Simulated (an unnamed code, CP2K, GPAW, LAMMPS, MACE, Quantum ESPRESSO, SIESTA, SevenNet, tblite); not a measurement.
# Running ionic liquid ethylpyridinium dicyanamide with Li salt at 400 K (98 atoms) with CP2K, part 2 of 3

How do the settings of CP2K change the result for ionic liquid ethylpyridinium dicyanamide with Li salt at 400 K (98 atoms)? A plane-wave run serves as the yardstick.

Program: CP2K 2026.2; the method stands at each step. Banners, paths, timers and routine set-up lines are dropped from the logs unmarked, and long logs keep their key lines alone; longer cuts are marked.

So far. Step 2 (PBE, DZVP-MOLOPT-SR, 600/50 Ry, diagonalisation): Forces lie 8.0 % from the reference's. Step 3 (PBE, TZV2P-MOLOPT (SR for Li), 600/50 Ry …): Against the first run (8.0 %), the force difference from the reference is 2.3 %, with 1624 basis functions against 947: the larger basis brings the forces nearer.

### 4. PBE, SZV-MOLOPT-SR, 600/50 Ry, diagonalisation

Method: Kohn-Sham DFT, PBE, GTH-PBE pseudopotentials, Gaussian and plane waves, SZV-MOLOPT-SR-GTH, diagonalisation.

input.inp

```
&GLOBAL
  PROJECT cell
  RUN_TYPE ENERGY_FORCE
  PRINT_LEVEL LOW
&END GLOBAL
&FORCE_EVAL
  METHOD QS
  STRESS_TENSOR ANALYTICAL
  &DFT
    BASIS_SET_FILE_NAME BASIS_MOLOPT
    POTENTIAL_FILE_NAME GTH_POTENTIALS
    &MGRID
      CUTOFF 600
      REL_CUTOFF 50
      NGRIDS 5
    &END MGRID
    &QS
      EPS_DEFAULT 1.0E-12
    &END QS
    &SCF
      SCF_GUESS ATOMIC
      EPS_SCF 1.0E-06
      MAX_SCF 200
      ADDED_MOS 14
      &DIAGONALIZATION
        ALGORITHM STANDARD
      &END DIAGONALIZATION
      &SMEAR ON
        METHOD FERMI_DIRAC
        ELECTRONIC_TEMPERATURE [K] 580
      &END SMEAR
      &MIXING
        METHOD BROYDEN_MIXING
        ALPHA 0.3
        NBROYDEN 8
      &END MIXING
      &PRINT
        &RESTART OFF
        &END RESTART
      &END PRINT
    &END SCF
    &XC
      &XC_FUNCTIONAL PBE
      &END XC_FUNCTIONAL
    &END XC
    &PRINT
      &MULLIKEN ON
      &END MULLIKEN
      &LOWDIN ON
      &END LOWDIN
      &MO ON
        EIGENVALUES T
        OCCUPATION_NUMBERS T
        MO_INDEX_RANGE 134 157
        &EACH
          QS_SCF 0
        &END EACH
        ADD_LAST NUMERIC
      &END MO
    &END PRINT
  &END DFT
  &SUBSYS
    &CELL
      A 10.51987 0.00000 0.00000
      B 0.00000 10.51987 0.00000
      C 0.00000 0.00000 10.51987
    &END CELL
    &COORD
      C 5.06090 8.70730 9.27747
      C 4.39962 9.06655 0.00158
      N 3.05560 9.53027 10.05626
      C 1.94881 8.77462 10.30537
      C 0.66938 9.04625 9.92203
      C 0.48886 10.17387 9.11442
      C 1.65940 0.29140 8.72623
      C 2.87382 0.07343 9.29283
      H 4.49914 8.07768 8.58989
      H 5.42257 9.63010 8.83974
      H 5.70556 7.89727 9.42801
      H 4.37458 8.26978 0.73997
      H 4.93287 9.88794 0.42953
      H 2.11313 7.90368 0.47287
      H 10.33199 8.38065 10.14115
      H 10.03511 0.09468 8.78283
      H 1.44732 1.24587 8.24295
      H 3.78821 0.61078 9.09127
      C 9.88184 9.37910 3.29840
      C 10.24888 10.03133 4.62096
[... 74 atom lines left out ...]
      N 7.79827 0.77489 0.36062
      C 7.04253 1.20190 9.71762
      N 6.44921 1.57514 8.80892
      Li 6.76533 0.48770 7.04789
    &END COORD
    &KIND C
      BASIS_SET SZV-MOLOPT-SR-GTH-q4
      POTENTIAL GTH-PBE-q4
    &END KIND
    &KIND N
      BASIS_SET SZV-MOLOPT-SR-GTH-q5
      POTENTIAL GTH-PBE-q5
    &END KIND
    &KIND H
      BASIS_SET SZV-MOLOPT-SR-GTH-q1
      POTENTIAL GTH-PBE-q1
    &END KIND
    &KIND Li
      BASIS_SET SZV-MOLOPT-SR-GTH-q3
      POTENTIAL GTH-PBE-q3
    &END KIND
  &END SUBSYS
  &PRINT
    &FORCES ON
    &END FORCES
    &STRESS_TENSOR ON
    &END STRESS_TENSOR
  &END PRINT
&END FORCE_EVAL
```

Run with:

```
$ OMP_NUM_THREADS=1 cp2k.psmp -i input.inp > output.txt
```

Numbers of over 12 decimals in the logs are rounded to 6 here.

The program printed:

```text
CP2K| version string:                                       CP2K version 2026.2
 CP2K| Input file name                                                 input.inp
 GLOBAL| Basis set file name                                        BASIS_MOLOPT
 GLOBAL| Potential file name                                      GTH_POTENTIALS
 GLOBAL| Run type                                                   ENERGY_FORCE
 GLOBAL| Total number of message passing processes                             1
 GLOBAL| Number of threads for this process                                    1
 TOTAL NUMBERS AND MAXIMUM NUMBERS
  Total number of            - Atomic kinds:                                   4
                             - Atoms:                                         98
[... lines left out ...]
                        Smear method:                                FERMI_DIRAC
[... lines left out ...]
 Number of electrons:                                                        290
[... lines left out ...]
  Step     Update method    Convergence         Total energy    Change
[... lines left out ...]
  *** SCF run converged in    23 steps ***
[... lines left out ...]
  Fermi energy:                                                 0.060680
  Total energy:                                              -433.486913
  Total energy (extrapolated to T->0):                       -433.486346
[... lines left out ...]
 MO| E(Fermi):            0.060680 a.u.          1.651182 eV
[... lines left out ...]
       1     C        1          4.314185                             -0.314185
       2     C        1          4.067899                             -0.067899
       3     N        2          5.183887                             -0.183887
[...]
# Total charge                            290.000000                  0.000000
 !-----------------------------------------------------------------------------!
 LOWDIN POPULATION ANALYSIS
 #  Atom  Element  Kind  Atomic population                           Net charge
[...]
97     N        2          5.301422                             -0.301422
      98     Li       4          2.447381                              0.552619
 # Total charge                            290.000000                  0.000000
 ENERGY| Total FORCE_EVAL ( QS ) energy [hartree]           -433.486917
 FORCES| Atomic forces [hartree/bohr]
 FORCES|   Atom     x               y               z               |f|
 FORCES|      1  1.22386974E-02 -2.66553116E-02 -5.50161687E-02   6.23463726E-02
 FORCES|      2 -4.41627063E-03  3.87083538E-04  2.58029901E-02   2.61810538E-02
 FORCES|      3 -9.90143864E-03 -4.75109649E-02  5.86146560E-02   7.60986739E-02
[...]
FORCES|     97 -1.09194882E-01  7.21152203E-02 -1.73854894E-01   2.17599750E-01
 FORCES|     98  4.12914255E-04  1.31742137E-02 -1.66586938E-03   1.32855382E-02
 FORCES| Sum    -1.14148179E-04  2.80864719E-04  8.98517435E-04
 FORCES| Total atomic force                                       9.48287076E-04
 STRESS| Analytical stress tensor [bar]
 STRESS|                        x                   y                   z
 STRESS|      x        9.47689252096E+04   5.99006443716E+03  -6.74343038560E+03
 STRESS|      y        5.99006443716E+03   1.01864892662E+05   1.04275453399E+04
 STRESS|      z       -6.74343038560E+03   1.04275453399E+04   7.93987603143E+04
 STRESS| 1/3 Trace                                             9.20108593954E+04
```

Numbers from this run, and their distance from the reference:

* r.m.s. force component: 3.36 eV/Å
* r.m.s. difference of force components: 1972 meV/Å
* longest difference of force vectors: 8955 meV/Å
* force difference over r.m.s. force: 114.7 %
* slope of forces against the reference's: 1.752
* correlation of force components: 0.8964
* pressure: 9.201 GPa
* pressure difference: 8.473 GPa

This is a coarse setting, run to see what it loses.

Against the first run (8.0 %), the force difference from the reference is 115 %, with 270 basis functions against 947: the smaller basis costs accuracy.

### 5. PBE, TZVP-UZH, 600/50 Ry, diagonalisation

Method: Kohn-Sham DFT, PBE, GTH-PBE pseudopotentials, Gaussian and plane waves, TZVP-MOLOPT (UZH set), diagonalisation.

input.inp: that of step 4 with these lines changed.

```diff
@@ -9,4 +9,4 @@
   &DFT
-    BASIS_SET_FILE_NAME BASIS_MOLOPT
-    POTENTIAL_FILE_NAME GTH_POTENTIALS
+    BASIS_SET_FILE_NAME BASIS_MOLOPT_UZH
+    POTENTIAL_FILE_NAME POTENTIAL_UZH
     &MGRID
@@ -68,6 +68,31 @@
     &COORD
-[... 98 atom lines left out: the same atoms as in the first run ...]
+      SCALED
+      C 0.48108 0.82770 0.88190
+      C 0.41822 0.86185 0.00015
+      N 0.29046 0.90593 0.95593
+      C 0.18525 0.83410 0.97961
+      C 0.06363 0.85992 0.94317
+      C 0.04647 0.96711 0.86640
+      C 0.15774 0.02770 0.82950
+      C 0.27318 0.00698 0.88336
+      H 0.42768 0.76785 0.81654
+      H 0.51546 0.91542 0.84029
+      H 0.54236 0.75070 0.89621
+      H 0.41584 0.78611 0.07034
+      H 0.46891 0.93993 0.04083
+      H 0.20087 0.75131 0.04495
+      H 0.98214 0.79665 0.96400
+      H 0.95392 0.00900 0.83488
+      H 0.13758 0.11843 0.78356
+      H 0.36010 0.05806 0.86420
+      C 0.93935 0.89156 0.31354
+      C 0.97424 0.95356 0.43926
+[... 74 atom lines left out ...]
+      N 0.74129 0.07366 0.03428
+      C 0.66945 0.11425 0.92374
+      N 0.61305 0.14973 0.83736
+      Li 0.64310 0.04636 0.66996
     &END COORD
     &KIND C
-      BASIS_SET SZV-MOLOPT-SR-GTH-q4
+      BASIS_SET TZVP-MOLOPT-PBE-GTH-q4
       POTENTIAL GTH-PBE-q4
@@ -75,3 +100,3 @@
     &KIND N
-      BASIS_SET SZV-MOLOPT-SR-GTH-q5
+      BASIS_SET TZVP-MOLOPT-PBE-GTH-q5
       POTENTIAL GTH-PBE-q5
@@ -79,3 +104,3 @@
     &KIND H
-      BASIS_SET SZV-MOLOPT-SR-GTH-q1
+      BASIS_SET TZVP-MOLOPT-PBE-GTH-q1
       POTENTIAL GTH-PBE-q1
@@ -83,3 +108,3 @@
     &KIND Li
-      BASIS_SET SZV-MOLOPT-SR-GTH-q3
+      BASIS_SET TZVP-MOLOPT-PBE-GTH-q3
       POTENTIAL GTH-PBE-q3
```

Run with:

```
$ OMP_NUM_THREADS=1 mpirun -np 4 cp2k.psmp -i input.inp > output.txt
```

The program printed:

```text
CP2K| version string:                                       CP2K version 2026.2
 CP2K| Input file name                                                 input.inp
 GLOBAL| Basis set file name                                    BASIS_MOLOPT_UZH
 GLOBAL| Potential file name                                       POTENTIAL_UZH
[... lines left out ...]
 Number of electrons:                                                        290
[... lines left out ...]
  Step     Update method    Convergence         Total energy    Change
[... lines left out ...]
  *** SCF run converged in    20 steps ***
[... lines left out ...]
  Fermi energy:                                                 0.022485
  Total energy:                                              -435.710767
  Total energy (extrapolated to T->0):                       -435.710767
[... lines left out ...]
 MO| E(Fermi):            0.022485 a.u.          0.611844 eV
[... lines left out ...]
 ENERGY| Total FORCE_EVAL ( QS ) energy [hartree]           -435.710747
[... lines left out ...]
 FORCES|      1  3.91453122E-03 -1.51740625E-02 -2.81209832E-02   3.21926299E-02
 FORCES|      2 -2.22551922E-02  2.33019398E-03 -5.38364841E-04   2.23833246E-02
 FORCES|      3 -3.52457844E-02 -2.65316672E-02  3.35379224E-02   5.54164860E-02
[...]
FORCES|     97 -3.69311895E-02  2.71321330E-02 -5.73402341E-02   7.34027782E-02
 FORCES|     98  2.88112453E-04  8.81744624E-03 -2.92314150E-03   9.29382177E-03
 FORCES| Sum    -1.45342448E-04  6.85151740E-04  3.91462744E-04
 FORCES| Total atomic force                                       8.02371744E-04
 STRESS| Analytical stress tensor [bar]
 STRESS|                        x                   y                   z
 STRESS|      x        5.99794074856E+03   3.93032530193E+02  -8.94574423773E+03
 STRESS|      y        3.93032530193E+02   2.13712620308E+04  -9.01158027703E+02
 STRESS|      z       -8.94574423773E+03  -9.01158027703E+02   1.54606213641E+04
 STRESS| 1/3 Trace                                             1.42766080478E+04
```

Against the reference:

```yaml
r_m_s_force_component: 1.74 eV/Å
r_m_s_difference_of_force_components: 70.81 meV/Å
longest_difference_of_force_vectors: 295.3 meV/Å
force_difference_over_r_m_s_force: 4.118 %
slope_of_forces_against_the_reference_s: 1.011
correlation_of_force_components: 0.9992
spacing_of_highest_filled_and_lowest_empty_level: 1.758 eV
gap_difference: -0.0337 eV
pressure: 1.428 GPa
pressure_difference: 0.6997 GPa
```

Against the first run (8.0 %), the force difference from the reference is 4.1 %, with 1216 basis functions against 947; this set comes with other potentials too, so the change isn't the basis's alone.

### 6. PBE, DZVP-MOLOPT-SR, 210/50 Ry, diagonalisation

Method: Kohn-Sham DFT, PBE, GTH-PBE pseudopotentials, Gaussian and plane waves, DZVP-MOLOPT-SR-GTH, diagonalisation.

input.inp: that of step 5 with these lines changed.

```diff
@@ -9,8 +9,7 @@
   &DFT
-    BASIS_SET_FILE_NAME BASIS_MOLOPT_UZH
-    POTENTIAL_FILE_NAME POTENTIAL_UZH
+    BASIS_SET_FILE_NAME BASIS_MOLOPT
+    POTENTIAL_FILE_NAME GTH_POTENTIALS
     &MGRID
-      CUTOFF 600
+      CUTOFF 210
       REL_CUTOFF 50
-      NGRIDS 5
     &END MGRID
@@ -72,3 +71,3 @@
     &KIND C
-      BASIS_SET TZVP-MOLOPT-PBE-GTH-q4
+      BASIS_SET DZVP-MOLOPT-SR-GTH-q4
       POTENTIAL GTH-PBE-q4
@@ -76,3 +75,3 @@
     &KIND N
-      BASIS_SET TZVP-MOLOPT-PBE-GTH-q5
+      BASIS_SET DZVP-MOLOPT-SR-GTH-q5
       POTENTIAL GTH-PBE-q5
@@ -80,3 +79,3 @@
     &KIND H
-      BASIS_SET TZVP-MOLOPT-PBE-GTH-q1
+      BASIS_SET DZVP-MOLOPT-SR-GTH-q1
       POTENTIAL GTH-PBE-q1
@@ -84,3 +83,3 @@
     &KIND Li
-      BASIS_SET TZVP-MOLOPT-PBE-GTH-q3
+      BASIS_SET DZVP-MOLOPT-SR-GTH-q3
       POTENTIAL GTH-PBE-q3
```

Run with:

```
$ OMP_NUM_THREADS=2 cp2k.psmp -i input.inp > output.txt
```

The program printed:

```text
CP2K| version string:                                       CP2K version 2026.2
 CP2K| Input file name                                                 input.inp
 GLOBAL| Basis set file name                                        BASIS_MOLOPT
 GLOBAL| Potential file name                                      GTH_POTENTIALS
 GLOBAL| Run type                                                   ENERGY_FORCE
 GLOBAL| Total number of message passing processes                             1
 GLOBAL| Number of threads for this process                                    2
 TOTAL NUMBERS AND MAXIMUM NUMBERS
  Total number of            - Atomic kinds:                                   4
                             - Atoms:                                         98
[... lines left out ...]
                        Smear method:                                FERMI_DIRAC
[... lines left out ...]
 Number of electrons:                                                        290
[... lines left out ...]
  Step     Update method    Convergence         Total energy    Change
[... lines left out ...]
  *** SCF run converged in    19 steps ***
[... lines left out ...]
  Fermi energy:                                                 0.022972
  Total energy:                                              -435.742632
  Total energy (extrapolated to T->0):                       -435.742632
[... lines left out ...]
 MO| E(Fermi):            0.022972 a.u.          0.625099 eV
[... lines left out ...]
       1     C        1          4.196331                             -0.196331
       2     C        1          4.043362                             -0.043362
       3     N        2          4.826634                              0.173366
[...]
# Total charge                            290.000000                 -0.000000
 !-----------------------------------------------------------------------------!
 LOWDIN POPULATION ANALYSIS
 #  Atom  Element  Kind  Atomic population                           Net charge
[...]
97     N        2          5.043900                             -0.043900
      98     Li       4          2.642900                              0.357100
 # Total charge                            290.000000                 -0.000000
 ENERGY| Total FORCE_EVAL ( QS ) energy [hartree]           -435.742641
 FORCES| Atomic forces [hartree/bohr]
 FORCES|   Atom     x               y               z               |f|
 FORCES|      1  2.49688546E-03 -1.43020078E-02 -2.83722549E-02   3.18710953E-02
 FORCES|      2 -2.31048833E-02  3.65739844E-03 -5.04648733E-04   2.33980099E-02
 FORCES|      3 -3.33767113E-02 -2.66031330E-02  3.73080441E-02   5.66888146E-02
[...]
FORCES|     97 -3.87566535E-02  2.74769140E-02 -6.31663388E-02   7.90382525E-02
 FORCES|     98  5.92742599E-03  1.05258149E-02 -1.14293633E-02   1.66300181E-02
 FORCES| Sum    -8.60188926E-04  5.29594920E-03 -2.14195210E-02
 FORCES| Total atomic force                                       2.20812790E-02
 STRESS| Analytical stress tensor [bar]
 STRESS|                        x                   y                   z
 STRESS|      x        5.22282574494E+03   5.38734415084E+02  -9.13738226112E+03
 STRESS|      y        5.38734415084E+02   2.04902389234E+04  -9.47752063786E+02
 STRESS|      z       -9.13738226112E+03  -9.47752063786E+02   1.49865551501E+04
 STRESS| 1/3 Trace                                             1.35665399395E+04
```

Against the reference:

* r.m.s. force component: 1.818 eV/Å
* r.m.s. difference of force components: 144.2 meV/Å
* longest difference of force vectors: 560.9 meV/Å
* force difference over r.m.s. force: 8.387 %
* slope of forces against the reference's: 1.055
* correlation of force components: 0.9982
* gap (highest filled to lowest empty level): 1.662 eV
* gap difference: -0.1292 eV
* pressure: 1.357 GPa
* pressure difference: 0.6287 GPa
* energy less the same-level run's: -0.7483 meV/atom
* r.m.s. force difference from the same-level run: 48.33 meV/Å

This is a coarse setting, run to see what it loses.

Against the first run (8.0 %), the force difference from the reference is 8.4 %.

The forces add up to 1.1 eV/Å instead of zero, usually a sign of too coarse a grid.

(Continued in part 3 of 3.)

[Also dropped from logs without a mark: logging warnings of Python, and SIESTA's first energy breakdown and zero terms.]

[Logs are printed without paths, hosts, clocks, repeated set-up lines and the standing remarks that a program may print on its own settings, such as how far it seeks lower states.]

[Hosts, paths, dates, database ids (printed as entryN), source tags and the programs' standing remarks are cut or masked in the printed files.]

[This study's Quantum ESPRESSO runs used version 7.5.]
